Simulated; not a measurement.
# FeSb (P6_3/mmc): electron–phonon coupling and resistivity, part 4 of 5

Wanted: the electron–phonon coupling λ, α²F(ω) and the phonon-limited resistivity of FeSb (P6_3/mmc), on meshes from cheap to dear.

DFT PBEsol, scalar-relativistic, plane waves, PAW.

So far, log mean phonon energy ħω_log, spin up (meV): step 6 (electron–phonon run: q 2×2×2, k 4×4×4, scattering 8×8×8) 16.3; step 7 (k-mesh 6×6×4, scattering mesh 12×12×8, q mesh 3×3×2) 14.6. Also resistivity at 300 K (μΩ cm): step 6 17.4; step 7 19.8. The relaxed cell has a = 3.950, c = 4.945 Å (conventional setting).

**8. Resistivity: cutoff 350 eV**

The cutoff alone departs from the run on q 2×2×2, k 4×4×4, scattering 8×8×8.

Contents of input.yaml:

```yaml
crystal:
  lattice:
    - [3.9499849413, 0.0, 0.0]
    - [-1.9749924707, 3.4207873037, 0.0]
    - [0.0, 0.0, 4.9446404199]
  atoms:
    - { symbol: Fe, position: [0.0, 0.0, 0.0], spin: 1.33 }
    - { symbol: Fe, position: [0.0, 0.0, 0.5], spin: 1.33 }
    - { symbol: Sb, position: [0.3333333333, 0.6666666667, 0.25] }
    - { symbol: Sb, position: [0.6666666667, 0.3333333333, 0.75] }
kpoints:
  mp_grid: { grid: [4, 4, 4] }
hamiltonian:
  xc: pbesol
scf:
  occupations: { method: gaussian, width: 0.15 }
output:
  eigenvalues: true
  populations: true
basis:
  ecutwfc: 350.0
magnetization:
  spin_polarized: true
phonons:
  method: dfpt
  qmesh: [2, 2, 2]
  temperatures: { t_max: 1000, t_step: 50 }
  qpath:
    path:
      - [[0.0, 0.0, 0.0], [0.5, 0.0, 0.0], [0.33333333, 0.33333333, 0.0], [0.0, 0.0, 0.0], [0.0, 0.0, 0.5], [0.5, 0.0, 0.5], [0.33333333, 0.33333333, 0.5], [0.0, 0.0, 0.5]]
      - [[0.5, 0.0, 0.5], [0.5, 0.0, 0.0]]
      - [[0.33333333, 0.33333333, 0.5], [0.33333333, 0.33333333, 0.0]]
    npoints: 10
  electrical_resistivity:
    mesh: [8, 8, 8]
    temperatures: [20.0, 50.0, 77.0, 100.0, 150.0, 200.0, 300.0, 400.0, 600.0, 800.0]
  electron_occupations: "off"
```

A lower cutoff is cheaper; the question is how far the property drifts.

Started as:

```console
dft run input.yaml --threads 4 --pin off --max-ram 10240MiB --backend cpu --events-out ev --progress --plain --runs-dir out
```

Numbers of over 12 decimals in the logs are rounded to 6 here.

What it wrote:

```text
Warning: basis.ecutwfc = 350 eV is below the records' recommended 420 eV, and the density's cutoff is lower with it unless basis.ecutrho_ratio is high enough to keep the records' density cutoff: compare with a run at a higher cutoff
[...]
Crystal: 4 atoms, lattice volume = 66.812 Å³
Basis set: ecut = 350 eV, 987 PW (Γ), exchange–correlation on 50×50×64 points (8 copies of the dense FFT grid, shifted against one another)
Bands: 39, of which v1, the nominal top of the filled ones, is band 31 counted from 1 (30 counted from 0)
Symmetry: 24 space group operations
[...]
k-points: 12 of 64
[...]
Starting moments: Σ|m| = 2.66 μB on 2 of 4 sites
[...]
SCF 1 converged in 12 iterations: F = -21713.938481 eV  dr2 = 1.18e-9
[...]
SCF iter   6: F=-21713.938481 eV  HF=-21713.938481 eV  |F-HF|=1.46e-11  |Δ(HF+E_count)|=  7.28e-12  Δρ=3.12e-8 (↑3.00e-8 ↓3.12e-8)  dr2=1.67e-12  dr2_m=2.64e-15  M=2.140 μB ∫|m|=2.574 μB  ethr=1.00e-12  ⟨swp⟩=4.0  Hψ=3268  notcnv=0
SCF 2 converged in 6 iterations: F = -21713.938481 eV  dr2 = 1.67e-12
[...]
SCF iter   3: F=-21713.938481 eV  HF=-21713.938481 eV  |F-HF|=7.28e-12  |Δ(HF+E_count)|=  7.28e-12  Δρ=2.58e-8 (↑2.58e-8 ↓2.52e-8)  dr2=1.09e-12  dr2_m=6.50e-14  M=2.140 μB ∫|m|=2.574 μB  ethr=1.00e-12  ⟨swp⟩=4.7  Hψ=2418  notcnv=0
SCF 3 converged in 3 iterations: F = -21713.938481 eV  dr2 = 1.09e-12
[...]
SCF iter   6: F=-21713.938481 eV  HF=-21713.938481 eV  |F-HF|=1.09e-11  |Δ(HF+E_count)|=  7.28e-12  Δρ=3.04e-8 (↑2.90e-8 ↓3.04e-8)  dr2=1.55e-12  dr2_m=2.85e-15  M=2.140 μB ∫|m|=2.574 μB  ethr=1.00e-12  ⟨swp⟩=1.3  Hψ=1985  notcnv=0
SCF 4 converged in 6 iterations: F = -21713.938481 eV  dr2 = 1.55e-12
[...]
SCF converged after 6 iterations
Magnetization: 2.1400 μB (32.0700 up, 29.9300 down)
Absolute magnetization: 2.5755 μB (∫|ρ↑−ρ↓|, with the PAW one-centre terms)
[...]
Per-site moments (μB) at R_I (Å): [(1.153010, 1.019832), (1.153010, 1.019832), (-0.046511, 1.070029), (-0.046511, 1.070029)]
Free energy (F): -21713.938481 eV
[...]
Internal energy: -21713.894439 eV  (E = F + TS)
E sigma→0 (E₀):  -21713.916460 eV
Entropy (-TS):   -0.044042 eV (-11.011 meV/atom)
Fermi energy:    15.747799 eV
[...]
--- Band table (eV; the first three rows and the last of 24) ---
  k-point 0 ↑: bands = [... 27 lower, 14.3824, 15.1052, 15.1052, 16.5862, 16.5862, 17.0907, 18.8704, 19.1554, ... 4 higher]
  k-point 1 ↑: bands = [... 27 lower, 13.8082, 14.6396, 14.6396, 16.5224, 17.4707, 17.4707, 18.7263, 19.0857, ... 4 higher]
  k-point 2 ↑: bands = [... 27 lower, 14.0214, 14.0214, 14.0214, 16.6486, 16.6486, 18.6091, 18.6091, 18.6091, ... 4 higher]
  k-point 11 ↓: bands = [... 27 lower, 14.9723, 15.4255, 15.4255, 15.9087, 15.9087, 16.6238, 16.6238, 20.6459, ... 4 higher]
[...]
ASR residual: 4.634e-5 → 0.000e0 eV/Å²; symmetrization residual: 1.446e-7 eV/Å²
  ASR residual per site (eV/Å²): 4.63e-5 4.63e-5 3.91e-6 3.91e-6
[...]
--- Phonons (arbitrary-q DFPT): 4 irreducible q on the 2×2×2 mesh ---
[...]
interpolated dispersion: 93 rows × 12 modes
[...]
--- Electrical resistivity: potentials and phonons of a 2×2×2 supercell ---
[...]
at the Fermi level of each mesh (of a tensor a third of its trace):
[...]
8×8×8     up              1.1666              4.1646    0.2599    0.3106          16.306
          8×8×8   down              1.8317              2.1745    0.4512    0.5187          15.325
          4×4×4     up              1.2499              3.6335    0.2553    0.2983          17.281
          4×4×4   down              2.1166              2.1533    0.5821    0.6792          14.694
  resistivity on the deck's mesh, µΩ·cm:
[...]
20.00     2.1059e-2              no     1.8270e-2     1.8270e-2     2.6636e-2       5.1064e-2         2.4838e-2
     50.00     8.4459e-1              no     7.0651e-1     7.0651e-1      1.1207e0        1.1835e0         8.0357e-1
     77.00      2.4126e0              no      1.9656e0      1.9656e0      3.3064e0        2.9008e0          2.2038e0
    100.00      3.9687e0              no      3.2109e0      3.2109e0      5.4842e0        4.5270e0          3.5935e0
    150.00      7.4456e0              no      5.9944e0      5.9944e0      1.0348e1        8.1273e0          6.7097e0
    200.00      1.0813e1              no      8.6907e0      8.6907e0      1.5058e1        1.1661e1          9.7366e0
    300.00      1.7240e1              no      1.3833e1      1.3833e1      2.4054e1        1.8529e1          1.5524e1
    400.00      2.3450e1              no      1.8795e1      1.8795e1      3.2758e1        2.5212e1          2.1122e1
    600.00      3.5533e1              no      2.8467e1      2.8467e1      4.9664e1        3.8209e1          3.2049e1
    800.00      4.7344e1              no      3.7957e1      3.7957e1      6.6118e1        5.0891e1          4.2781e1
[...]
vibrations of 8 cells: unjudged by the run; compare a larger repeat
[...]
--- Löwdin populations: 4 sites ---
  site symbol       q [e]    m [muB]
     0     Fe     15.8270     1.1849
     1     Fe     15.8270     1.1849
     2     Sb     14.9480    -0.0984
     3     Sb     14.9480    -0.0984
  spilling = 0.007257 (of n_electrons = 62.000000)
```

Run time: 2.9 min. Hardware: 4 threads of Arm Neoverse V2, shared host; peak memory 1.4 GiB.

Numbers from this step:

| Quantity | Value |
| --- | --- |
| magnetization | 2.140 μB |
| absolute magnetization | 2.576 μB |
| site moments | 1.153, 1.153, -0.04651, -0.04651 μB |
| zero point energy | 0.1293 eV/cell |
| highest frequency, solved or plainly interpolated | 265.4 cm⁻¹ |
| Debye temperature (second moment) | 344 K |
| resistivity at 300 K | 17.24 μΩ cm, mean of the axes |
| resistivity times mean free path | 10.69, 10.69, 12.87 × 10⁻¹⁶ Ω m² (xx, yy, zz) |
| coupling constant λ, spin up | 0.2599 |
| coupling constant λ, spin down | 0.4512 |
| log mean phonon energy ħω_log, spin up | 16.31 meV |
| log mean phonon energy ħω_log, spin down | 15.33 meV |
| density of states at the Fermi level, spin up | 1.167 states/eV a spin and cell |
| density of states at the Fermi level, spin down | 1.832 states/eV a spin and cell |
| transport coupling constant λ_tr, spin up | 0.2895, 0.2895, 0.3528 (xx, yy, zz) |
| transport coupling constant λ_tr, spin down | 0.5727, 0.5727, 0.4107 (xx, yy, zz) |

One curve a spin channel. Eliashberg function α²F against phonon energy:

```csv
phonon energy (meV),α²F up,α²F tr up,α²F down,α²F tr down
2,2.8e-5,0,1.3e-4,2.8e-5
4,0.00133,6.1e-4,0.00254,9.2e-4
6,0.00520,0.00303,0.00777,0.00497
8,0.0141,0.0113,0.0196,0.0232
10,0.104,0.137,0.328,0.385
12,0.0877,0.118,0.163,0.198
14,0.0600,0.0758,0.0546,0.0660
16,0.111,0.138,0.138,0.156
18,0.163,0.191,0.204,0.201
20,6.2e-4,8.6e-4,0.00113,0.00175
22,0.0128,0.0127,0.0244,0.0274
24,0.0115,0.0111,0.0165,0.0188
26,0.0194,0.0209,0.0286,0.0310
28,0.212,0.239,0.380,0.504
30,0.273,0.324,0.428,0.515
32,0.214,0.251,0.281,0.405
```

Resistivity, by row:

```csv
T (K),ρ_xx (μΩ cm),ρ_yy,ρ_zz,"ρ by Ziman's lowest order, mean","ρ by relaxation times, mean",within 2 % of the coarser mesh
20,0.01827,0.01827,0.02664,0.05106,0.02484,no
50,0.7065,0.7065,1.121,1.183,0.8036,no
77,1.966,1.966,3.306,2.901,2.204,no
100,3.211,3.211,5.484,4.527,3.593,no
150,5.994,5.994,10.35,8.127,6.71,no
200,8.691,8.691,15.06,11.66,9.737,no
300,13.83,13.83,24.05,18.53,15.52,no
400,18.8,18.8,32.76,25.21,21.12,no
600,28.47,28.47,49.66,38.21,32.05,no
800,37.96,37.96,66.12,50.89,42.78,no
```

Some states were left unconverged by the eigensolver. By its own test the run is not converged in the mesh. λ = 0.377 and 17.2 μΩ cm at 300 K, against 0.378 and 17.4 in the run with q 2×2×2, k 4×4×4, scattering 8×8×8 (-0.5 % and -0.9 %). By the run's own test λ of one spin channel moves by 29 % between its two finest scattering meshes. A setting like this serves as a test and not for results.

[end of part 4 of 5]

[Logs are printed without paths, hosts, clocks, repeated set-up lines and the standing remarks that a program may print on its own settings, such as how far it seeks lower states.]

[Hosts, paths, dates, database ids (printed as entryN), source tags and the programs' standing remarks are cut or masked in the printed files.]
